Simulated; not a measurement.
# SiC(111) slab, H on both faces (150 atoms): from LDA to hybrid functionals, part 3 of 3

What does exact exchange change in SiC(111) slab, H on both faces (150 atoms)?

Kohn-Sham DFT, PBE+D3(BJ), PAW (set soft_2), plane waves.

The cell: 50 Si, 50 C and 50 H. Sampling is at Γ alone, for a cell whose shortest periodic width is 13 Å.

So far. Step 6 (Functional PBE0+D3(BJ)): Forces differ from the reference by 72 meV/Å r.m.s., 10 % of their size; the gap by +1.7 eV. It took 5.6 min and 16 cycles; the reference's time can't be set against it, since the two runs asked for unlike analyses. Step 7 (Functional PBEsol+D3(BJ)): Forces differ from the reference by 70 meV/Å r.m.s., 9.8 % of their size; the gap by -0.11 eV.

### 9. The reference in detail

The comparisons rest on this run, so its electronic structure is set out here.

Length of the force by element:

```
element  coordination  atoms  mean length of the force (eV/Å)  spread  least  most
      C           all     50                             1.36   0.730  0.220  3.99
      H           all     50                            0.748   0.545  0.123  2.71
     Si           all     50                             1.10   0.432  0.365  1.97
```

Löwdin charges by element (they lack the spilled electrons, 0.034 e an atom on average):

```
element  coordination  atoms  mean charge (e)  spread   least    most
      C           all     50           -0.957  0.0253  -0.995  -0.915
      H           all     50           0.0571   0.152  -0.106   0.225
     Si           all     50             1.00  0.0802   0.898    1.11
```

By region:

```
  region  atoms  mean length of the force (eV/Å)
    slab    100                             1.23
hydrogen     50                            0.748
```

Density of states as counts of states in windows of 1 eV (from the Fermi level), total and the larger projections:

```
from (eV)  to (eV)  total   C p  Si p  H s  hydrogen  Si s   C s
      -14      -13    3.7   0.2   0.6  0.3       0.3   1.2   1.5
      -13      -12   35.9   2.1   8.3  2.2       2.2   7.9  15.0
      -12      -11   35.7   1.3   8.9  3.2       3.2   3.9  18.1
      -11      -10   12.3   0.3   3.6  1.1       1.1   0.5   6.7
      -10       -9    0.0   0.0   0.0  0.0       0.0   0.0   0.0
       -9       -8    1.4   0.5   0.3  0.2       0.2   0.2   0.0
       -8       -7   41.3  17.4   6.1  4.5       4.5  11.4   1.6
       -7       -6   31.5  14.7   3.8  2.5       2.5   8.5   1.9
       -6       -5   34.4  14.9   6.4  6.7       6.7   2.6   3.4
       -5       -4   39.7  20.1  11.4  4.3       4.3   2.5   1.0
       -4       -3   69.4  34.7  21.6  8.7       8.7   2.1   1.6
       -3       -2   61.0  35.6  15.9  6.1       6.1   1.3   1.4
       -2       -1   51.3  31.9  11.3  6.7       6.7   0.2   0.4
       -1        0   17.5  14.2   2.9  0.0       0.0   0.0   0.0
        0        1    2.5   2.2   0.2  0.0       0.0   0.0   0.0
        1        2    0.0   0.0   0.0  0.0       0.0   0.0   0.0
        2        3   12.0   0.5   6.0  0.5       0.5   0.3   2.7
        3        4   14.0   2.1   4.9  1.4       1.4   0.2   1.6
        4        5   57.6   6.3  18.8  5.1       5.1   3.3   5.7
```

The curve was stored every 0.100 eV, coarse against its broadening of 0.08 eV, so these counts are rough.

With fixed occupations the program's Fermi level is the highest filled level; weight inside the gap is the broadening of levels at its edges.

Between -15 and -14 eV lie 12 more states.

The levels nearest the highest filled one (over half full), pooled over k-points and spins:

```
level less the highest filled one (eV)  occupation
                                -0.578           2
                                -0.543           2
                                -0.528           2
                                -0.514           2
                               -0.0407           2
                                     0           2
                                  2.72           0
                                  2.76           0
                                  2.77           0
                                  2.79           0
                                  2.81           0
                                  2.84           0
```

Planar average of the electrostatic potential energy along the normal, with the Fermi level as zero, after a running mean with a triangular window 4 Å wide at its base:

```
height (Å)  potential energy (eV)
       0.0                   4.86
       0.4                   4.80
       0.9                   4.73
       1.3                   4.66
       1.7                   4.60
       2.2                   4.52
       2.6                   4.44
       3.1                   4.28
       3.5                   3.99
       4.1                   3.19
       4.5                   1.80
       4.9                  -0.33
       5.4                  -2.87
       5.8                  -5.39
       6.3                  -7.13
       6.7                  -7.70
       7.1                  -7.54
       7.6                  -7.23
       8.0                  -7.26
       8.4                  -7.68
       8.9                  -7.87
       9.3                  -7.13
       9.8                  -5.24
      10.2                  -2.57
      10.6                   0.16
      11.1                   2.42
      11.5                   3.91
      12.1                   4.82
      12.5                   5.11
      13.0                   5.22
      13.4                   5.20
      13.8                   5.15
      14.3                   5.08
      14.7                   5.02
      15.1                   4.95
      15.6                   4.89
```

Electrostatic potential energy in the ca plane at fractional y = 0.000, with atoms of C and H within 0.2 Å of it. With pseudopotentials it is smooth inside the atoms' cores, unlike the true potential.

Ten even steps from '0' (-24 eV) to '9' (5 eV), each cell a mean:
```
99999999999986442127899988889999999999999999
99999999999999988765688876678999999999999999
99999999999999998644578765568999999999999999
99999999999998875457788887778999999999999999
99999999999982000006899998889999999999999999
99999999999987652237889988889999999999999999
99999999999999998755678765678999999999999999
99999999999999998755678765578999999999999999
99999999999997763237889988889999999999999999
99999999999982010005899998889999999999999999
99999999999998775357889887788999999999999999
99999999999999998755678765468999999999999999
99999999999999998765688865568999999999999999
99999999999987552137899988888999999999999999
99999999999983110006899998889999999999999999
99999999999998886567889887778999999999999999
99999999999999998654678765467999999999999999
99999999999999987666788876678999999999999999
99999999999984331016899988889999999999999999
99999999999985330016899998889999999999999999
99999999999999987666788877778999999999999999
99999999999999998654678765568999999999999999
99999999999999886556788876678999999999999999
99999999999984220006899998889999999999999999
```
Columns run along c (15.7 Å; values clipped at the 3rd and 97th percentile), rows up along a (15.4 Å). Atoms in or near the plane, at fractional coordinates: C at (0.39, 0.20), C at (0.39, 0.40), C at (0.39, 0.60), C at (0.39, 0.80), C at (0.39, 0.00), H at (0.32, 0.20), H at (0.32, 0.40), H at (0.32, 0.60), H at (0.32, 0.80), H at (0.32, 0.00).

Valence density in the ca plane at fractional y = 0.000, with atoms of C and H within 0.2 Å of it. It is the smooth field of the valence electrons, not physical close to the nuclei.

Ten steps, logarithmic in the rise over the least value, from '0' (0.0 e/Å³) to '9' (1.8 e/Å³), each cell a mean:
```
00000000000146889997543444432211000000000000
00000000000012456776555677654432100000000000
00000000000011245666556787765433100000000000
00000000000124678887544566543321100000000000
00000000000247999997533334332111000000000000
00000000000135788987544455443221000000000000
00000000000012346676556777654432100000000000
00000000000012345666556777755432100000000000
00000000000135778987544455543221000000000000
00000000000247999997533334332110000000000000
00000000000135678887544555543321100000000000
00000000000011245666556777765432100000000000
00000000000012356776555677654432100000000000
00000000000136889997543455443211000000000000
00000000000247999997533344332111000000000000
00000000000124567887545566544322100000000000
00000000000001245666556788765443100000000000
00000000000023456776555677654332100000000000
00000000000247899997543344432211000000000000
00000000000247899997533344332211000000000000
00000000000013456776555666654332100000000000
00000000000001245666556788765433100000000000
00000000000123567886545666654322100000000000
00000000000247999997533344432111000000000000
```
Columns run along c (15.7 Å), rows up along a (15.4 Å). Atoms in or near the plane, at fractional coordinates: C at (0.39, 0.20), C at (0.39, 0.40), C at (0.39, 0.60), C at (0.39, 0.80), C at (0.39, 0.00), H at (0.32, 0.20), H at (0.32, 0.40), H at (0.32, 0.60), H at (0.32, 0.80), H at (0.32, 0.00).

Mean Löwdin charges: C -0.96, H +0.06, Si +1.00 e (they miss 1.1 % of the electrons, so they add up to more than the cell's charge). The largest share in the top eV of filled states is C p (84 % of the projected weight), and in the lowest eV of empty states Si p (55 % of the projected weight). The potential slopes across the vacuum by 0.15 eV/Å: the slab bears a dipole, and with periodic images along the normal there is no flat vacuum level to read.

### 10. Local order

These statistics describe the geometry on which the runs were made.

Normalised to the volume that the atoms fill. Pair distribution functions g(r), in bins of 0.2 Å:

```
r (Å)  total   C-C   C-H  C-Si   H-H  H-Si  Si-Si
 1.00   0.90  0.00  4.04  0.00  0.00  0.00   0.00
 1.20   0.31  0.00  1.41  0.00  0.00  0.00   0.00
 1.40   0.45  0.00  0.00  0.00  0.00  2.03   0.00
 1.60   0.20  0.00  0.00  0.00  0.00  0.88   0.00
 1.80   1.93  0.00  0.00  8.70  0.00  0.00   0.00
 2.00   0.85  0.00  0.00  3.85  0.00  0.00   0.00
 2.20   0.00  0.00  0.00  0.00  0.00  0.00   0.00
 2.40   0.58  0.00  0.00  0.00  0.00  2.62   0.00
 2.60   0.12  0.00  0.04  0.00  0.00  0.52   0.00
 2.80   0.55  0.00  2.48  0.00  0.00  0.00   0.00
 3.00   2.63  8.65  0.00  0.00  5.66  0.00   9.40
 3.20   1.65  3.44  3.17  0.00  2.40  0.00   2.71
 3.40   0.82  0.00  0.42  0.00  0.00  3.25   0.00
 3.60   1.63  0.00  0.00  7.34  0.00  0.02   0.00
 3.80   0.01  0.00  0.00  0.00  0.00  0.03   0.00
 4.00   0.55  0.00  1.29  0.00  0.00  1.19   0.00
 4.20   0.24  0.06  1.01  0.00  0.00  0.01   0.03
 4.40   0.66  1.96  0.00  0.00  0.00  0.99   1.99
 4.60   0.25  0.00  0.00  0.21  0.00  0.91   0.00
 4.80   0.90  0.00  0.01  4.03  0.00  0.00   0.00
 5.00   0.66  0.00  1.46  0.00  0.00  1.52   0.00
 5.20   0.44  0.52  1.50  0.00  0.13  0.03   0.31
 5.40   1.84  4.86  1.25  0.00  2.56  0.80   5.06
 5.60   0.87  0.00  0.04  2.16  0.00  1.71   0.00
 5.80   0.22  0.00  0.76  0.23  0.00  0.00   0.00
 6.00   0.32  0.00  0.90  0.00  1.10  0.01   0.00
 6.20   1.12  2.02  0.87  0.00  1.99  1.18   2.01
 6.40   1.01  0.00  0.11  2.70  0.00  1.73   0.00
```

Bonds by pair of elements; cutoffs follow the first minimum of g(r), held within bounds set by covalent radii, and pairs that aren't listed don't count as bonded:

```
pair A-B  cutoff (Å)  bonds  mean length (Å)  spread (Å)  shortest (Å)  B about A  A about B
     C-H        1.34     25             1.08       0.027          1.03        0.5        0.5
    C-Si        2.28    175             1.89       0.028          1.82        3.5        3.5
    H-Si        1.78     25             1.48       0.031          1.43        0.5        0.5
```

How many atoms have how many bonded neighbours:

```
element  mean   1   4
      C     4   0  50
      H     1  50   0
     Si     4   0  50
```

Counting bonds as in the table, all C atoms have 4, all H atoms have 1 and all Si atoms have 4 bonded neighbours.

The surroundings of C18, which bears the longest force, nearest first, numbered as they follow in the input and with coordinates relative to it.

```
atom      x      y      z  distance (Å)  bonds  Löwdin charge (e)     Fx     Fy  Fz (eV/Å)
 C18   0.00   0.00   0.00          0.00      4              -0.93  -0.34  -0.51       3.94
H109  -0.03  -0.04  -1.03          1.03      1               0.22  -0.03   0.00      -2.71
Si17  -0.02   1.76   0.68          1.89      4               1.08   0.26  -0.38      -0.67
Si33   1.51  -0.93   0.67          1.90      4               1.07   0.09   0.77      -0.53
Si13  -1.56  -0.92   0.68          1.94      4               1.07   0.26   0.59      -0.79
 C38   3.06  -0.03   0.05          3.06      4              -0.93   0.18  -0.10       1.11
 C82  -1.53   2.66   0.05          3.07      4              -0.93  -0.72  -0.10       1.20
  C2   1.54   2.65   0.08          3.07      4              -0.94  -0.31  -0.17      -0.15
 C98  -3.08  -0.01   0.02          3.08      4              -0.93  -0.25  -0.07       3.08
 C34   1.53  -2.69   0.03          3.10      4              -0.94  -0.39  -0.32       2.08
 C20  -0.05   1.75   2.57          3.11      4              -0.98   0.71   0.27      -0.20
 C36   1.51  -0.88   2.59          3.12      4              -0.98   0.00  -1.02      -0.45
 C14  -1.57  -2.70   0.09          3.13      4              -0.93   0.71   0.03      -0.27
```

The column of bonds counts only the pairs C-H within 1.34 Å, C-Si within 2.28 Å, H-Si within 1.78 Å; other neighbours, such as metal atoms beside each other in a compound, aren't counted, and periodic images can show an atom twice.

### 11. Outcome

| Quantity | Value |
| --- | --- |
| free energy per atom | -301.1521 eV/atom |
| r.m.s. force component | 0.7168 eV/Å |
| gap (highest filled to lowest empty level) | 2.72 eV |
| wall time of the 6 DFT runs | 15 min |

In words: In order of size, the gap is 2.61 eV (PBEsol), 2.65 eV (LDA), 2.72 eV (PBE), 3.11 eV (r2SCAN), 3.73 eV (HSE06) and 4.47 eV (PBE0). Among the changes of functional, dispersion, potentials or spin set against this reference, functional LDA (no dispersion) moves the forces most, by 116 meV/Å r.m.s. (16 %). The gap changes by +1.00 eV with HSE06.

Between filled and empty levels lie 2.72 eV at Γ alone; the mesh holds the band edges only if they fold onto it, so the gap at this level can be narrower or closed, and states at the surface or the caps may set it. Counting bonds as in the table, all C atoms have 4, all H atoms have 1 and all Si atoms have 4 bonded neighbours.

What to keep in mind: The geometry was built by rule, was displaced at random and isn't relaxed at this level: its force components are 0.72 eV/Å r.m.s. The slab bears a dipole and has periodic images along its normal, so a spurious field crosses the vacuum.

Measured cost of this study's runs, whether or not they are used above (SCF and DOS, SiHC, 150 atoms, k-mesh 1×1×1), all on 4 threads of Intel Xeon Platinum 8488C (Sapphire Rapids), shared host:

| level | cutoff | wall time |
| --- | --- | --- |
| PBE+D3(BJ) | 420 eV | 33 s |
| HSE06+D3(BJ) | 420 eV | 5.8 min |
| r2SCAN+D3(BJ) | 500 eV | 2 min |
| LDA | 420 eV | 29 s |
| PBE0+D3(BJ) | 420 eV | 5.6 min |
| PBEsol+D3(BJ) | 420 eV | 29 s |

[Logs are printed without paths, hosts, clocks, repeated set-up lines and the standing remarks that a program may print on its own settings, such as how far it seeks lower states.]

[Hosts, paths, dates, database ids (printed as entryN), source tags and the programs' standing remarks are cut or masked in the printed files.]
